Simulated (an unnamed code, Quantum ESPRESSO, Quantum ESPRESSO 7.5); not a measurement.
# Band line-up of the InP/MgSe(110) superlattice, 5 + 5 layers, a = 5.855 Å

Aim: valence and conduction offsets of the InP/MgSe(110) superlattice, 5 + 5 layers, a = 5.855 Å from the line-up of mean potentials.

Calculated with Quantum ESPRESSO 7.5; plane-wave DFT, LDA, GBRV ultrasoft pseudopotentials (cross-check by the unnamed code with PAW datasets).

## (1) Starting point

The cell holds 20 atoms: 5 In, 5 P, 5 Mg and 5 Se. Cell: a = 5.855 Å, b = 4.140 Å, c = 20.701 Å, α = 90.0°, β = 90.0°, γ = 90.0°. Regions: InP, 10 atoms (5 In and 5 P); MgSe, 10 atoms (5 Mg and 5 Se). The structure's axis is c.

## (2) The superlattice in the unnamed code, atoms held

The atoms stay on the ideal cubic sites, so that each half of the superlattice is the very crystal whose bulk edges are computed below.

File input.yaml:

```yaml
crystal:
  lattice:
    - [5.855, 0.0, 0.0]
    - [0.0, 4.1401102038, 0.0]
    - [0.0, 0.0, 20.7005510192]
  atoms:
    - { symbol: In, position: [0.0, 0.0, 0.0] }
    - { symbol: P, position: [0.25, 0.5, 0.0] }
    - { symbol: In, position: [0.5, 0.5, 0.1] }
    - { symbol: P, position: [0.75, 0.0, 0.1] }
    - { symbol: In, position: [0.0, 0.0, 0.2] }
    - { symbol: P, position: [0.25, 0.5, 0.2] }
    - { symbol: In, position: [0.5, 0.5, 0.3] }
    - { symbol: P, position: [0.75, 0.0, 0.3] }
    - { symbol: In, position: [0.0, 0.0, 0.4] }
    - { symbol: P, position: [0.25, 0.5, 0.4] }
    - { symbol: Mg, position: [0.5, 0.5, 0.5] }
    - { symbol: Se, position: [0.75, 0.0, 0.5] }
    - { symbol: Mg, position: [0.0, 0.0, 0.6] }
    - { symbol: Se, position: [0.25, 0.5, 0.6] }
    - { symbol: Mg, position: [0.5, 0.5, 0.7] }
    - { symbol: Se, position: [0.75, 0.0, 0.7] }
    - { symbol: Mg, position: [0.0, 0.0, 0.8] }
    - { symbol: Se, position: [0.25, 0.5, 0.8] }
    - { symbol: Mg, position: [0.5, 0.5, 0.9] }
    - { symbol: Se, position: [0.75, 0.0, 0.9] }
kpoints:
  mp_grid: { grid: [6, 8, 1] }
hamiltonian:
  xc: lda
scf:
  occupations: { method: fermi_dirac, width: 0.02 }
  convergence: { dr2_threshold: 1.0e-08 }
output:
  eigenvalues: true
  write_potential: true
  write_density: true
  volumetric_format: npy
checkpoint:
  write: relax.run
  compress: false
  write_wavefunctions: false
```

On the command line:

```sh
dft run input.yaml --threads 4 --pin off --max-ram 8192MiB --backend cpu --events-out ev --progress --plain --runs-dir out
```

Numbers of over 12 decimals in the logs are rounded to 6 here.

What it wrote:

```text
Engine: dft, aarch64-unknown-linux-gnu
Pseudopotentials: kind: paw
Pseudopotential: In, paw, valence charge 13, recommended cutoff 420 eV (normal), In.paw
Pseudopotential: P, paw, valence charge 5, recommended cutoff 420 eV (normal), P.paw
Pseudopotential: Mg, paw, valence charge 10, recommended cutoff 420 eV (normal), Mg.paw
Pseudopotential: Se, paw, valence charge 16, recommended cutoff 420 eV (normal), Se.paw
Functional definition: SPW92
  exchange = slater_x
  correlation = pw_c
Crystal: 20 atoms, lattice volume = 501.789 Å³
Basis set: ecut = 420 eV, 9751 PW (Γ)
Bands: 132, of which v1, the nominal top of the filled ones, is band 110 counted from 1 (109 counted from 0)
Symmetry: 4 space group operations
Space group: Pmm2 (ITA 25), of the structure as read, at distance tolerance 7.9e-5 Å
k-points: 20 of 48 (time reversal used)
Non-local potential: In, projectors of the file, l = 0: 2, l = 1: 2, l = 2: 2, l = 3: 2
Non-local potential: P, projectors of the file, l = 0: 2, l = 1: 2, l = 2: 2
Non-local potential: Mg, projectors of the file, l = 0: 3, l = 1: 2, l = 2: 1
Non-local potential: Se, projectors of the file, l = 0: 2, l = 1: 2, l = 2: 3, l = 3: 1
PAW form: soft (Blöchl's): semilocal exchange-correlation on the pseudo side does not see the compensation charge
PAW frozen core: In, regenerated for the run's functional, and the local potential with it (the file was generated under x = pbe(κ = 0.804, μ = 0.219515), c = pbe(β = 0.066725))
PAW frozen core: P, regenerated for the run's functional, and the local potential with it (the file was generated under x = pbe(κ = 0.804, μ = 0.219515), c = pbe(β = 0.066725))
PAW frozen core: Mg, regenerated for the run's functional, and the local potential with it (the file was generated under x = pbe(κ = 0.804, μ = 0.219515), c = pbe(β = 0.066725))
PAW frozen core: Se, regenerated for the run's functional, and the local potential with it (the file was generated under x = pbe(κ = 0.804, μ = 0.219515), c = pbe(β = 0.066725))
PAW one-centre angular grid: In, 590 points (default); XC on 64 Gauss nodes
PAW one-centre angular grid: P, 110 points (default); XC on 64 Gauss nodes
PAW one-centre angular grid: Mg, 110 points (default); XC on 64 Gauss nodes
PAW one-centre angular grid: Se, 590 points (default); XC on 64 Gauss nodes
Initial density: superposition of atomic densities (neutral atoms: chi_scale 0, normalization atom), corrected by the library's trained network
Initial wavefunctions: pseudopotential atomic-orbital guess
Functional: x = slater, c = lda
SCF iter   1: F=—  HF=-67353.897307 eV  |F-HF|=—  |Δ(HF+E_count)|=         —  Δρ=7.15e-3  dr2=3.08e-1  ethr=1.77e-3  ⟨swp⟩=8.0  Hψ=10588  notcnv=0  defer=69
preconditioner: auto → Resta (q_TF=auto, 2.378 Å⁻¹)  ε∞=3.4  [insulator: Δε(μ)=0.538 eV  Ē_g=12.205 eV  σ=0.020 eV  W_gap=1.00  n_scr=116 (ndim 8)  ℏωp=18.9 eV  f_vac=0.052  D(μ)=0.00/eV (n_scr^D=0)  ε∞_Penn≈3.4]
SCF iter   2: F=—  HF=-67353.810216 eV  |F-HF|=—  |Δ(HF+E_count)|=   8.71e-2  Δρ=3.03e-3  dr2=4.07e-2  ethr=1.40e-4  ⟨swp⟩=3.5  Hψ=5314  notcnv=0  defer=317
SCF iter   3: F=—  HF=-67353.799794 eV  |F-HF|=—  |Δ(HF+E_count)|=   1.04e-2  Δρ=9.96e-4  dr2=8.70e-3  ethr=1.85e-5  ⟨swp⟩=3.5  Hψ=4341  notcnv=0  defer=317
SCF iter   4: F=—  HF=-67353.798554 eV  |F-HF|=—  |Δ(HF+E_count)|=   1.24e-3  Δρ=3.36e-4  dr2=6.63e-4  ethr=3.96e-6  ⟨swp⟩=2.4  Hψ=2904  notcnv=0  defer=317
SCF iter   5: F=—  HF=-67353.798550 eV  |F-HF|=—  |Δ(HF+E_count)|=   3.84e-6  Δρ=6.90e-5  dr2=3.55e-5  ethr=3.02e-7  ⟨swp⟩=2.5  Hψ=3015  notcnv=0  defer=317
SCF iter   6: F=—  HF=-67353.798552 eV  |F-HF|=—  |Δ(HF+E_count)|=   2.18e-6  Δρ=2.40e-5  dr2=4.38e-6  ethr=1.61e-8  ⟨swp⟩=2.5  Hψ=4478  notcnv=0  defer=317
SCF iter   7: F=—  HF=-67353.798686 eV  |F-HF|=—  |Δ(HF+E_count)|=   1.34e-4  Δρ=6.92e-6  dr2=3.85e-7  ethr=1.99e-9  ⟨swp⟩=2.4  Hψ=4780  notcnv=0  defer=317
SCF iter   8: F=—  HF=-67353.798686 eV  |F-HF|=—  |Δ(HF+E_count)|=   1.19e-8  Δρ=2.26e-6  dr2=3.81e-8  ethr=1.75e-10  ⟨swp⟩=3.0  Hψ=4701  notcnv=0  defer=317
SCF iter   9: F=-67353.798686 eV  HF=-67353.798686 eV  |F-HF|=1.86e-9  |Δ(HF+E_count)|=   2.21e-9  Δρ=6.71e-7  dr2=3.65e-9  ethr=4.55e-12  ⟨swp⟩=13.2  Hψ=12410  notcnv=0
SCF 1 converged in 9 iterations: F = -67353.798686 eV  dr2 = 3.65e-9
  greatest PAW one-centre occupation: 1.000 electrons in one spin orbital (limit 2), on the Mg atom at site 18 (counted from 0), in its partial waves of l = 1
SCF converged after 9 iterations
Free energy (F): -67353.798686 eV
Harris-Foulkes:  -67353.798686 eV  (|F-HF|=1.86e-9)
Internal energy: -67353.798686 eV  (E = F + TS)
E sigma→0 (E₀):  -67353.798686 eV
Fermi energy:    6.688718 eV
--- Per-component energies (eV) ---
  E_band       = -4115.774265
  E_kinetic    = 2559.890119
  E_local      = -34337.371556  (includes V_loc(G=0)·N_el)
  E_nonlocal   = -440.399597
  E_hartree    = 15115.322555
  E_xc         = -2039.615182
  E_vxc        = -1495.219419  (∫ρ·V_xc dr)
  E_paw        = -33269.223013  (= ΣΔE_a)
  E_vpaw       = -633.314912  (= ΣTr[D̂ρ^β])
  E_aug_tail   = -0.002880  (compensation charges beyond the density's cutoff)
  E_ewald      = -14956.247780
  E_core_change = 13.848648  (= ΣΔE_core)
  E_smearing   = -0.000000  (= −TS)
  E_closure    = 0.000000  (closes the sum)
  Σ components = -67353.798686   (vs F -67353.798686, Δ=0.00e0)
--- Band table (eV; the first three rows and the last of 20) ---
  k-point 0: bands = [... 106 lower, 5.8938, 6.0205, 6.0881, 6.3264, 7.0511, 7.9833, 8.3339, 8.4060, ... 18 higher]
  k-point 1: bands = [... 106 lower, 5.4185, 5.4641, 5.9018, 5.9299, 7.7523, 8.3409, 8.7830, 8.8646, ... 18 higher]
  k-point 2: bands = [... 106 lower, 4.9323, 4.9557, 5.2959, 5.8169, 8.4058, 8.7635, 8.7888, 8.9636, ... 18 higher]
  k-point 19: bands = [... 106 lower, 4.8838, 5.1669, 5.2995, 5.4400, 7.8387, 8.3746, 8.9795, 9.5387, ... 18 higher]
```

The job ended after 55 s (4 threads of Arm Neoverse V1, shared host; peak memory 2.1 GiB).

Numbers from this step:

```
free energy         : -67353.7987 eV
Fermi energy        : 6.689 eV
gap by band count   : 0.7247 eV
symmetry operations : 4
```

## (3) SCF with pw.x of bulk InP

Each bulk is run alone at the common lattice constant, to place its band edges against its own mean potential.

Level of this step: plane-wave DFT, LDA, GBRV ultrasoft pseudopotentials (Quantum ESPRESSO 7.5).

System of this step: InP, zinc blende at a = 5.855 Å. The structure is cubic, space group F-43m (No. 216). The conventional cell has a = 5.855 Å, b = 5.855 Å, c = 5.855 Å, α = 90.00°, β = 90.00°, γ = 90.00°. In has 4 P at 2.54 Å nearest. Nearest to P lie 4 In at 2.54 Å. Farther neighbours are not listed.

File a.in:

```
&control
  prefix = 'a'
  outdir = './out'
  pseudo_dir = './pseudo'
  calculation = 'scf'
  tprnfor = .true.
/
&system
  ibrav = 0
  nat = 4
  ntyp = 2
  ecutwfc = 40
  ecutrho = 200
  occupations = 'smearing'
  smearing = 'fd'
  degauss = 0.002
/
&electrons
  conv_thr = 1e-07
  mixing_beta = 0.5
  electron_maxstep = 120
/
ATOMIC_SPECIES
  In  114.8180  in_lda_v1.4.uspp.F.UPF
  P   30.9738  p_lda_v1.5.uspp.F.UPF
CELL_PARAMETERS angstrom
  5.85500000000000 0.00000000000000 0.00000000000000
  0.00000000000000 4.14011020384724 0.00000000000000
  0.00000000000000 0.00000000000000 4.14011020384724
ATOMIC_POSITIONS crystal
  In  0.000000000000 0.000000000000 0.000000000000
  P   0.250000000000 0.500000000000 0.000000000000
  In  0.500000000000 0.500000000000 0.500000000000
  P   0.750000000000 0.000000000000 0.500000000000
K_POINTS automatic
  6 8 8 0 0 0
```

On the command line:

```sh
OMP_NUM_THREADS=1 mpirun -n 4 pw.x -nk 4 -in a.in > a.out
```

What it wrote:

```text
Program PWSCF v.7.5 starts
[citation notice left out]

     Parallel version (MPI & OpenMP), running on       4 processor cores
     Number of MPI processes:                 4
     Threads/MPI process:                     1

     MPI processes distributed on     1 nodes
[...]
Current dimensions of program PWSCF are:
     Max number of different atomic species (ntypx) = 10
     Max number of k-points (npk) =  40000
     Max angular momentum in pseudopotentials (lmaxx) =  4
     Found identity + ( -0.5000  0.5000  0.5000) symmetry
     This is a supercell, fractional translations are disabled
     Message from routine setup:
     using ibrav=0 with symmetry is DISCOURAGED, use correct ibrav instead

     K-points division:     npool     =       4
     Subspace diagonalization in iterative solution of the eigenvalue problem:
     a serial algorithm will be used

     G-vector sticks info
     --------------------
     sticks:   dense  smooth     PW     G-vecs:    dense   smooth      PW
     Sum        1379    1103    333                32437    23149    3881

     Using Slab Decomposition

     bravais-lattice index     =            0
     lattice parameter (alat)  =      11.0643  a.u.
     unit-cell volume          =     677.2473 (a.u.)^3
     number of atoms/cell      =            4
     number of atomic types    =            2
     number of electrons       =        36.00
     number of Kohn-Sham states=           22
     kinetic-energy cutoff     =      40.0000  Ry
     charge density cutoff     =     200.0000  Ry
     scf convergence threshold =      1.0E-07
     mixing beta               =       0.5000
     number of iterations used =            8  plain     mixing
     Exchange-correlation=  SLA  PZ   NOGX NOGC
                           (   1   1   0   0   0   0   0)

     celldm(1)=  11.064346  celldm(2)=   0.000000  celldm(3)=   0.000000
     celldm(4)=   0.000000  celldm(5)=   0.000000  celldm(6)=   0.000000

     crystal axes: (cart. coord. in units of alat)
               a(1) = (   1.000000   0.000000   0.000000 )
               a(2) = (   0.000000   0.707107   0.000000 )
               a(3) = (   0.000000   0.000000   0.707107 )

     reciprocal axes: (cart. coord. in units 2 pi/alat)
               b(1) = (  1.000000  0.000000  0.000000 )
               b(2) = (  0.000000  1.414214  0.000000 )
               b(3) = (  0.000000  0.000000  1.414214 )

     PseudoPot. # 1 for In read from file:
     ./pseudo/in_lda_v1.4.uspp.F.UPF
     Pseudo is Ultrasoft + core correction, Zval = 13.0
     Generated by new atomic code, or converted to UPF format
     Using radial grid of  889 points,  6 beta functions with:
                l(1) =   0
                l(2) =   0
                l(3) =   1
                l(4) =   1
                l(5) =   2
                l(6) =   2
     Q(r) pseudized with  6 coefficients,  rinner =    1.400   1.400   1.400
                                                       1.400   1.400

     PseudoPot. # 2 for P  read from file:
     ./pseudo/p_lda_v1.5.uspp.F.UPF
     Pseudo is Ultrasoft + core correction, Zval =  5.0
     Generated by new atomic code, or converted to UPF format
     Using radial grid of  903 points,  6 beta functions with:
                l(1) =   0
                l(2) =   0
                l(3) =   1
                l(4) =   1
                l(5) =   2
                l(6) =   2
     Q(r) pseudized with  8 coefficients,  rinner =    1.300   1.300   1.300
                                                       1.300   1.300

     atomic species   valence    mass     pseudopotential
     In               13.00   114.81800     In( 1.00)
     P                 5.00    30.97380     P ( 1.00)

      8 Sym. Ops. (no inversion) found

   Cartesian axes

     site n.     atom                  positions (alat units)
         1        In     tau(   1) = (   0.0000000   0.0000000   0.0000000  )
         2        P      tau(   2) = (   0.2500000   0.3535534   0.0000000  )
         3        In     tau(   3) = (   0.5000000   0.3535534   0.3535534  )
         4        P      tau(   4) = (   0.7500000   0.0000000   0.3535534  )

     number of k points=    60  Fermi-Dirac smearing, width (Ry)=  0.0020
                       cart. coord. in units 2pi/alat
        k(    1) = (   0.0000000   0.0000000   0.0000000), wk =   0.0052083
        k(    2) = (   0.0000000   0.0000000   0.1767767), wk =   0.0208333
        k(    3) = (   0.0000000   0.0000000   0.3535534), wk =   0.0208333
        k(    4) = (   0.0000000   0.0000000   0.5303301), wk =   0.0208333
        k(    5) = (   0.0000000   0.0000000  -0.7071068), wk =   0.0104167
        k(    6) = (   0.0000000   0.1767767   0.1767767), wk =   0.0208333
        k(    7) = (   0.0000000   0.1767767   0.3535534), wk =   0.0416667
        k(    8) = (   0.0000000   0.1767767   0.5303301), wk =   0.0416667
        k(    9) = (   0.0000000   0.1767767  -0.7071068), wk =   0.0208333
        k(   10) = (   0.0000000   0.3535534   0.3535534), wk =   0.0208333
[...]
k(   60) = (  -0.5000000  -0.7071068  -0.7071068), wk =   0.0052083

     Dense  grid:    32437 G-vectors     FFT dimensions: (  50,  36,  36)

     Smooth grid:    23149 G-vectors     FFT dimensions: (  45,  32,  32)

     Initial potential from superposition of free atoms

     starting charge      32.9997, renormalised to      36.0000
     Starting wfcs are   26 randomized atomic wfcs

     Self-consistent Calculation

     iteration #  1     ecut=    40.00 Ry     beta= 0.50
     Davidson diagonalization with overlap
     ethr =  1.00E-02,  avg # of iterations =  3.1

     total energy              =    -295.60872127 Ry
     estimated scf accuracy    <       5.08192359 Ry

     iteration #  2     ecut=    40.00 Ry     beta= 0.50
[...]
total energy              =    -297.33344036 Ry
     estimated scf accuracy    <       0.47054752 Ry

     iteration #  3     ecut=    40.00 Ry     beta= 0.50
[...]
total energy              =    -297.40444600 Ry
     estimated scf accuracy    <       0.01370321 Ry

     iteration #  4     ecut=    40.00 Ry     beta= 0.50
[...]
total energy              =    -297.40676638 Ry
     estimated scf accuracy    <       0.00125310 Ry

     iteration #  5     ecut=    40.00 Ry     beta= 0.50
[...]
total energy              =    -297.40692954 Ry
     estimated scf accuracy    <       0.00000774 Ry

     iteration #  6     ecut=    40.00 Ry     beta= 0.50
[...]
total energy              =    -297.40695242 Ry
     estimated scf accuracy    <       0.00000078 Ry

     iteration #  7     ecut=    40.00 Ry     beta= 0.50
[...]
total energy              =    -297.40695268 Ry
     estimated scf accuracy    <       0.00000013 Ry

     iteration #  8     ecut=    40.00 Ry     beta= 0.50
[...]
End of self-consistent calculation

          k = 0.0000 0.0000 0.0000 (  2887 PWs)   bands (ev):

    -7.5798  -7.3904  -7.3904  -7.3903  -7.2875  -7.2829  -7.2829  -7.2341
    -7.2340  -7.1972  -4.8214  -2.3732   0.8718   4.3928   4.3928   6.7735
     6.7739   6.7739   7.2474   8.3694   8.8892  10.7156

          k = 0.0000 0.0000 0.1768 (  2890 PWs)   bands (ev):

    -7.5715  -7.4046  -7.3861  -7.3829  -7.2959  -7.2869  -7.2777  -7.2351
    -7.2327  -7.2021  -4.6996  -2.3549   0.9101   3.9518   4.4936   5.5621
     6.4564   6.7169   8.1806   8.6517   9.5057  10.6502

          k = 0.0000 0.0000 0.3536 (  2880 PWs)   bands (ev):

    -7.5516  -7.4391  -7.3737  -7.3669  -7.3158  -7.2981  -7.2621  -7.2377
    -7.2289  -7.2132  -4.3488  -2.3836   1.0156   3.3818   4.1404   4.7818
     5.6533   6.5276   8.9313   8.9751  10.7731  11.0354

          k = 0.0000 0.0000 0.5303 (  2894 PWs)   bands (ev):

    -7.5299  -7.4770  -7.3560  -7.3525  -7.3333  -7.3151  -7.2431  -7.2392
    -7.2259  -7.2256  -3.8143  -2.6499   1.2762   2.8774   3.3562   4.6974
     5.2138   6.1827   9.3617   9.4436  11.2983  11.6369

          k = 0.0000 0.0000-0.7071 (  2912 PWs)   bands (ev):

    -7.5072  -7.5071  -7.3438  -7.3437  -7.3357  -7.3352  -7.2356  -7.2351
    -7.2295  -7.2290  -3.1898  -3.1898   1.8906   1.8907   3.8647   3.8648
     5.7143   5.7144   9.6223   9.6225  11.6722  11.6723

          k = 0.0000 0.1768 0.1768 (  2871 PWs)   bands (ev):

    -7.5642  -7.4241  -7.3749  -7.3749  -7.3046  -7.2908  -7.2701  -7.2399
    -7.2288  -7.2060  -4.5799  -2.3314   0.9409   4.0523   4.0528   5.1434
     6.2379   6.2383   8.8040   9.3124   9.7366  10.0531

[...]
the Fermi energy is     7.0276 ev

!    total energy              =    -297.40695271 Ry
     estimated scf accuracy    <       0.00000001 Ry
     smearing contrib. (-TS)   =      -0.00000006 Ry
     internal energy E=F+TS    =    -297.40695265 Ry

     The total energy is F=E-TS. E is the sum of the following terms:
     one-electron contribution =    -111.39686734 Ry
     hartree contribution      =      79.89939814 Ry
     xc contribution           =     -86.28479035 Ry
     ewald contribution        =    -179.62469310 Ry

     convergence has been achieved in   8 iterations

     Forces acting on atoms (cartesian axes, Ry/au):

     atom    1 type  1   force =     0.00000000    0.00000000    0.00000000
     atom    2 type  2   force =     0.00000115    0.00000000    0.00000000
     atom    3 type  1   force =     0.00000000    0.00000000    0.00000000
     atom    4 type  2   force =    -0.00000115    0.00000000    0.00000000

     Total force =     0.000002     Total SCF correction =     0.000119
     SCF correction compared to forces is large: reduce conv_thr to get better values

[...]
=------------------------------------------------------------------------------=
   JOB DONE.
=------------------------------------------------------------------------------=
```

Read from the output:

```
free energy  : -4046.4277 eV
Fermi energy : 7.028 eV
```

The run needed 8 iterations to bring the estimated error under 1e-07 Ry.

[end of part 1 of 7]

[Logs are printed without paths, hosts, clocks, repeated set-up lines and the standing remarks that a program may print on its own settings, such as how far it seeks lower states.]

[Hosts, paths, dates, database ids (printed as entryN), source tags and the programs' standing remarks are cut or masked in the printed files.]

[Maps of the electrostatic potential energy from the unnamed code leave out the sawtooth potential of an applied field or a dipole correction, so their vacuum need not be flat; planar profiles and work functions include it.]
